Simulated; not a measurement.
# What other settings do to the phonons of SnGe (model cell, started as wurtzite), part 2 of 2

Aim: a phonon run on SnGe (model cell, started as wurtzite) at the usual settings, then tests of other inputs against it.

DFT LDA, scalar-relativistic, plane waves, PAW.

So far, lowest optical zone-centre mode (cm⁻¹): step 2 (zone-centre response) 37.0; step 3 (response at finite wavevector) 37.0.

The structure was built from a prototype and need not be the compound's stable phase.

## Step 5: Test: a typed displacement of 0.002 Å

The change under test: a typed displacement of 0.002 Å. A short step drowns in force noise and a long one picks up anharmonic terms. Against the base run the input also has finite displacements, to which this key belongs, in place of linear response, in the unit cell.

Contents of input.yaml:

```yaml
crystal:
  lattice:
    - [4.2680191662, -2.9401e-06, 0.0]
    - [-2.1340070369, 3.6962144918, 0.0]
    - [0.0, 0.0, 7.0269472293]
  atoms:
    - { symbol: Ge, position: [0.3333333333, 0.6666666667, 0.0002705026] }
    - { symbol: Ge, position: [0.6666666667, 0.3333333333, 0.5002705026] }
    - { symbol: Sn, position: [0.3333333333, 0.6666666667, 0.3747294974] }
    - { symbol: Sn, position: [0.6666666667, 0.3333333333, 0.8747294974] }
kpoints:
  mp_grid: { grid: [12, 12, 6] }
hamiltonian:
  xc: lda
scf:
  occupations: { method: methfessel_paxton, width: 0.15 }
output:
  eigenvalues: true
phonons:
  method: fd
  supercell: [1, 1, 1]
  amplitude: 0.002
```

Launch:

```
> dft run input.yaml --threads 4 --pin off --max-ram 7168MiB --backend cpu --events-out ev --progress --plain --runs-dir out
```

Numbers of over 12 decimals in the logs are rounded to 6 here.

Log:

```text
[...]
Crystal: 4 atoms, lattice volume = 110.854 Å³
Basis set: ecut = 420 eV, 2177 PW (Γ)
Bands: 34, of which v1, the nominal top of the filled ones, is band 28 counted from 1 (27 counted from 0)
Symmetry: 12 space group operations
k-points: 76 of 864 (time reversal used)
[...]
SCF iter   1: F=—  HF=-20190.288031 eV  |F-HF|=—  |Δ(HF+E_count)|=         —  Δρ=5.58e-3  dr2=1.43e-2  ethr=1.77e-3  ⟨swp⟩=6.2  Hψ=10678  notcnv=0
[...]
SCF iter  11: F=-20190.279075 eV  HF=-20190.279075 eV  |F-HF|=7.28e-12  |Δ(HF+E_count)|=  4.00e-11  S|Δr|=    0.00e0  Δρ=1.10e-7  dr2=2.23e-11  ethr=1.00e-12  ⟨swp⟩=8.6  Hψ=10381  notcnv=0
SCF 1 converged in 11 iterations: F = -20190.279075 eV  dr2 = 2.23e-11
[...]
Symmetry: 2 space group operations
k-points: 242 of 864 (time reversal used)
[...]
SCF iter  10: F=-20190.279056 eV  HF=-20190.279056 eV  |F-HF|=7.28e-12  |Δ(HF+E_count)|=    0.00e0  S|Δr|=    0.00e0  Δρ=2.41e-8  dr2=1.25e-12  ethr=1.00e-12  ⟨swp⟩=5.6  Hψ=31752  notcnv=0
SCF 2 converged in 10 iterations: F = -20190.279056 eV  dr2 = 1.25e-12
[...]
SCF iter   4: F=-20190.279056 eV  HF=-20190.279056 eV  |F-HF|=1.09e-11  |Δ(HF+E_count)|=  7.28e-12  S|Δr|=    0.00e0  Δρ=5.17e-8  dr2=3.25e-12  ethr=1.00e-12  ⟨swp⟩=5.8  Hψ=31933  notcnv=0
SCF 3 converged in 4 iterations: F = -20190.279056 eV  dr2 = 3.25e-12
[...]
SCF iter   9: F=-20190.279056 eV  HF=-20190.279056 eV  |F-HF|=0.00e0  |Δ(HF+E_count)|=    0.00e0  S|Δr|=    0.00e0  Δρ=2.91e-8  dr2=1.41e-12  ethr=1.00e-12  ⟨swp⟩=6.0  Hψ=32818  notcnv=0
SCF 4 converged in 9 iterations: F = -20190.279056 eV  dr2 = 1.41e-12
[...]
SCF iter   4: F=-20190.279056 eV  HF=-20190.279056 eV  |F-HF|=0.00e0  |Δ(HF+E_count)|=  7.28e-12  S|Δr|=    0.00e0  Δρ=4.04e-8  dr2=2.70e-12  ethr=1.00e-12  ⟨swp⟩=5.8  Hψ=31878  notcnv=0
SCF 5 converged in 4 iterations: F = -20190.279056 eV  dr2 = 2.70e-12
SCF converged after 11 iterations
[...]
Free energy (F): -20190.279075 eV
[...]
Internal energy: -20190.279515 eV  (E = F + TS)
E sigma→0 (E₀):  -20190.279185 eV
Entropy (-TS):   0.000440 eV (0.110 meV/atom)
Fermi energy:    8.169556 eV
[...]
--- Forces (eV/Å), atoms counted from 1 ---
  atom   1  Ge     0.00000000     0.00000000     0.00001740
  atom   2  Ge     0.00000000    -0.00000000     0.00001740
  atom   3  Sn     0.00000000     0.00000000    -0.00001964
  atom   4  Sn     0.00000000     0.00000000    -0.00001964
  max |Σ_I F_I| component: 4.49e-6 eV/Å
--- Band table (eV; the first three rows and the last of 76) ---
  k-point 0: bands = [... 24 lower, 6.8179, 7.5338, 7.8698, 8.0582, 8.2777, 8.2777, 10.3194, 10.3194, ... 2 higher]
  k-point 1: bands = [... 24 lower, 6.8861, 6.8861, 7.9492, 8.1194, 8.1194, 8.8730, 10.4773, 10.4773, ... 2 higher]
  k-point 2: bands = [... 24 lower, 7.0849, 7.0849, 7.7686, 7.7686, 8.1832, 8.9451, 10.8477, 10.8477, ... 2 higher]
  k-point 75: bands = [... 24 lower, 4.3067, 4.3067, 6.3234, 6.3234, 9.2456, 9.2456, 11.9041, 11.9041, ... 2 higher]
--- Phonons: 4 displaced members + reference (amplitude 0.002 Å, Σ member SCF iterations 27) ---
  symmetry images taken by strict's conditions (phonons.symmetry_images: auto; settled by no image being taken that strict refuses); asymmetry of the core-correction force 4.5e-8 eV/Å at the most on a site, 1.0e-7 eV/Å summed over every site of the supercell
  ASR residual: 3.703e-4 → 0.000e0 eV/Å²; symmetrization residual: 3.912e-5 eV/Å²
  largest component of a force at the reference: 2.0e-5 eV/Å
  ASR residual per site (eV/Å²): 3.70e-4 3.70e-4 1.52e-4 1.52e-4
[...]
```

Run time: 65 s. Hardware: 4 threads of Arm Neoverse V2, shared host; peak memory 0.96 GiB.

Numbers from this step:

```
sum-rule residual before enforcement                    : 3.70e-4 eV/Å²
highest optical mode at the zone centre (no LO-TO term) : 238.2 cm⁻¹
```

Patterns of degenerate modes are one choice out of their space. The modes at Γ (shares of kinetic energy by element, %):

```tsv
mode	frequency (cm⁻¹)	symmetry	Ge %	Sn %
1	0.0	acoustic	38	62
2	0.0	acoustic	38	62
3	0.0	acoustic	38	62
4	37.0	E2	37	63
5	37.0	E2	37	63
6	158.2	B1	9	91
7	207.7	B1	91	9
8	227.0	E2	63	37
9	227.0	E2	63	37
10	237.2	E1	62	38
11	237.2	E1	62	38
12	238.2	A1	62	38
```

With finite displacements and a typed displacement of 0.002 Å in place of linear response, the modes at Γ move by less than 0.1 cm⁻¹.

## Step 6: Test: a typed displacement of 0.03 Å

The change under test: a typed displacement of 0.03 Å. A short step drowns in force noise and a long one picks up anharmonic terms. Against the base run the input also has finite displacements, to which this key belongs, in place of linear response, in the unit cell.

input.yaml: that of step 5 with these lines changed.

```diff
@@ -21,2 +21,2 @@
   supercell: [1, 1, 1]
-  amplitude: 0.002
+  amplitude: 0.03
```

Log:

```text
[...]
Crystal: 4 atoms, lattice volume = 110.854 Å³
Basis set: ecut = 420 eV, 2177 PW (Γ)
Bands: 34, of which v1, the nominal top of the filled ones, is band 28 counted from 1 (27 counted from 0)
Symmetry: 12 space group operations
k-points: 76 of 864 (time reversal used)
[...]
SCF iter   1: F=—  HF=-20190.288031 eV  |F-HF|=—  |Δ(HF+E_count)|=         —  Δρ=5.58e-3  dr2=1.43e-2  ethr=1.77e-3  ⟨swp⟩=6.2  Hψ=10678  notcnv=0
[...]
SCF iter  10: F=-20190.279075 eV  HF=-20190.279075 eV  |F-HF|=2.55e-11  |Δ(HF+E_count)|=  4.37e-10  S|Δr|=    0.00e0  Δρ=4.21e-7  dr2=2.83e-10  ethr=1.79e-12  ⟨swp⟩=8.6  Hψ=9642  notcnv=0
SCF 1 converged in 10 iterations: F = -20190.279075 eV  dr2 = 2.83e-10
[...]
Symmetry: 2 space group operations
k-points: 242 of 864 (time reversal used)
[...]
SCF iter  11: F=-20190.274924 eV  HF=-20190.274924 eV  |F-HF|=7.28e-12  |Δ(HF+E_count)|=  9.46e-11  S|Δr|=    0.00e0  Δρ=1.16e-7  dr2=2.90e-11  ethr=1.00e-12  ⟨swp⟩=4.5  Hψ=29575  notcnv=0
SCF 2 converged in 11 iterations: F = -20190.274924 eV  dr2 = 2.90e-11
[...]
SCF iter   7: F=-20190.274736 eV  HF=-20190.274736 eV  |F-HF|=6.55e-11  |Δ(HF+E_count)|=  1.16e-10  S|Δr|=    0.00e0  Δρ=2.05e-7  dr2=9.86e-11  ethr=1.00e-12  ⟨swp⟩=3.5  Hψ=32792  notcnv=0
SCF 3 converged in 7 iterations: F = -20190.274736 eV  dr2 = 9.86e-11
[...]
SCF iter  11: F=-20190.274775 eV  HF=-20190.274775 eV  |F-HF|=1.09e-11  |Δ(HF+E_count)|=  3.64e-11  S|Δr|=    0.00e0  Δρ=9.69e-8  dr2=2.39e-11  ethr=1.00e-12  ⟨swp⟩=4.3  Hψ=28292  notcnv=0
SCF 4 converged in 11 iterations: F = -20190.274775 eV  dr2 = 2.39e-11
[...]
SCF iter   7: F=-20190.274781 eV  HF=-20190.274781 eV  |F-HF|=7.28e-12  |Δ(HF+E_count)|=  6.18e-11  S|Δr|=    0.00e0  Δρ=1.25e-7  dr2=4.10e-11  ethr=1.00e-12  ⟨swp⟩=3.7  Hψ=28333  notcnv=0
SCF 5 converged in 7 iterations: F = -20190.274781 eV  dr2 = 4.10e-11
SCF converged after 10 iterations
[...]
Free energy (F): -20190.279075 eV
[...]
Internal energy: -20190.279515 eV  (E = F + TS)
E sigma→0 (E₀):  -20190.279185 eV
Entropy (-TS):   0.000440 eV (0.110 meV/atom)
Fermi energy:    8.169557 eV
[...]
--- Forces (eV/Å), atoms counted from 1 ---
  atom   1  Ge    -0.00000000     0.00000000     0.00001705
  atom   2  Ge     0.00000000    -0.00000000     0.00001705
  atom   3  Sn    -0.00000000     0.00000000    -0.00001965
  atom   4  Sn     0.00000000    -0.00000000    -0.00001965
  max |Σ_I F_I| component: 5.19e-6 eV/Å
--- Band table (eV; the first three rows and the last of 76) ---
  k-point 0: bands = [... 24 lower, 6.8179, 7.5338, 7.8698, 8.0582, 8.2777, 8.2777, 10.3194, 10.3194, ... 2 higher]
  k-point 1: bands = [... 24 lower, 6.8861, 6.8861, 7.9492, 8.1194, 8.1194, 8.8730, 10.4773, 10.4773, ... 2 higher]
  k-point 2: bands = [... 24 lower, 7.0849, 7.0849, 7.7686, 7.7686, 8.1832, 8.9451, 10.8477, 10.8477, ... 2 higher]
  k-point 75: bands = [... 24 lower, 4.3067, 4.3067, 6.3234, 6.3234, 9.2456, 9.2456, 11.9041, 11.9041, ... 2 higher]
[...]
ASR residual: 4.453e-3 → 0.000e0 eV/Å²; symmetrization residual: 4.726e-3 eV/Å²
  largest component of a force at the reference: 2.0e-5 eV/Å
  ASR residual per site (eV/Å²): 4.45e-3 4.45e-3 4.43e-3 4.43e-3
[...]
```

Wall time 83 s (4 threads); peak memory 0.95 GiB; 5.4 min of CPU time.

Numbers from this step:

```yaml
sum_rule_residual_before_enforcement: 0.004453 eV/Å²
highest_optical_mode_at_the_zone_centre_no_lo_to_term: 237.8 cm⁻¹
lowest_optical_zone_centre_mode: 36.85 cm⁻¹
```

Patterns of degenerate modes are one choice out of their space. The modes at Γ (shares of kinetic energy by element, %):

```tsv
mode	frequency (cm⁻¹)	symmetry	Ge %	Sn %
1	0.0	acoustic	38	62
2	0.0	acoustic	38	62
3	0.0	acoustic	38	62
4	36.9	E2	37	63
5	36.9	E2	37	63
6	158.2	B1	9	91
7	207.7	B1	91	9
8	227.1	E2	62	38
9	227.1	E2	62	38
10	237.2	E1	62	38
11	237.2	E1	62	38
12	237.8	A1	62	38
```

With finite displacements and a typed displacement of 0.03 Å in place of linear response, the modes at Γ move by up to 0.4 cm⁻¹.

## Step 7: Results

* highest optical mode at the zone centre (no LO-TO term), base: 238 cm⁻¹
* lowest optical zone-centre mode, base: 37.0 cm⁻¹
* highest optical mode at the zone centre (no LO-TO term), a typed displacement of 0.002 Å: 238 cm⁻¹
* lowest optical zone-centre mode, a typed displacement of 0.002 Å: 37.0 cm⁻¹
* highest optical mode at the zone centre (no LO-TO term), a typed displacement of 0.03 Å: 238 cm⁻¹
* lowest optical zone-centre mode, a typed displacement of 0.03 Å: 36.9 cm⁻¹

**Reading.** With another q mesh the run ended with an error: a q mesh that the k mesh doesn't hold. With finite displacements and a typed displacement of 0.002 Å in place of linear response, the modes at Γ move by less than 0.1 cm⁻¹. With finite displacements and a typed displacement of 0.03 Å in place of linear response, the modes at Γ move by up to 0.4 cm⁻¹. The q mesh is too sparse to interpolate, so only the solved wavevectors are given. Where the functional closes the gap at Γ, the partly filled states at that one point of a Γ-centred mesh soften the zone-centre modes by up to a few per cent. With no gap, or one that is small against the smearing, the frequencies hang on the k mesh and the smearing, most of all near Kohn anomalies. Spin-orbit coupling is left out, which can matter for the heavy elements here. The starting cell was built on a prototype and not taken from a measurement, so the phase need not exist. These are harmonic frequencies at zero temperature: anharmonic shifts, linewidths and thermal expansion are left out.

[Logs are printed without paths, hosts, clocks, repeated set-up lines and the standing remarks that a program may print on its own settings, such as how far it seeks lower states.]

[Hosts, paths, dates, database ids (printed as entryN), source tags and the programs' standing remarks are cut or masked in the printed files.]
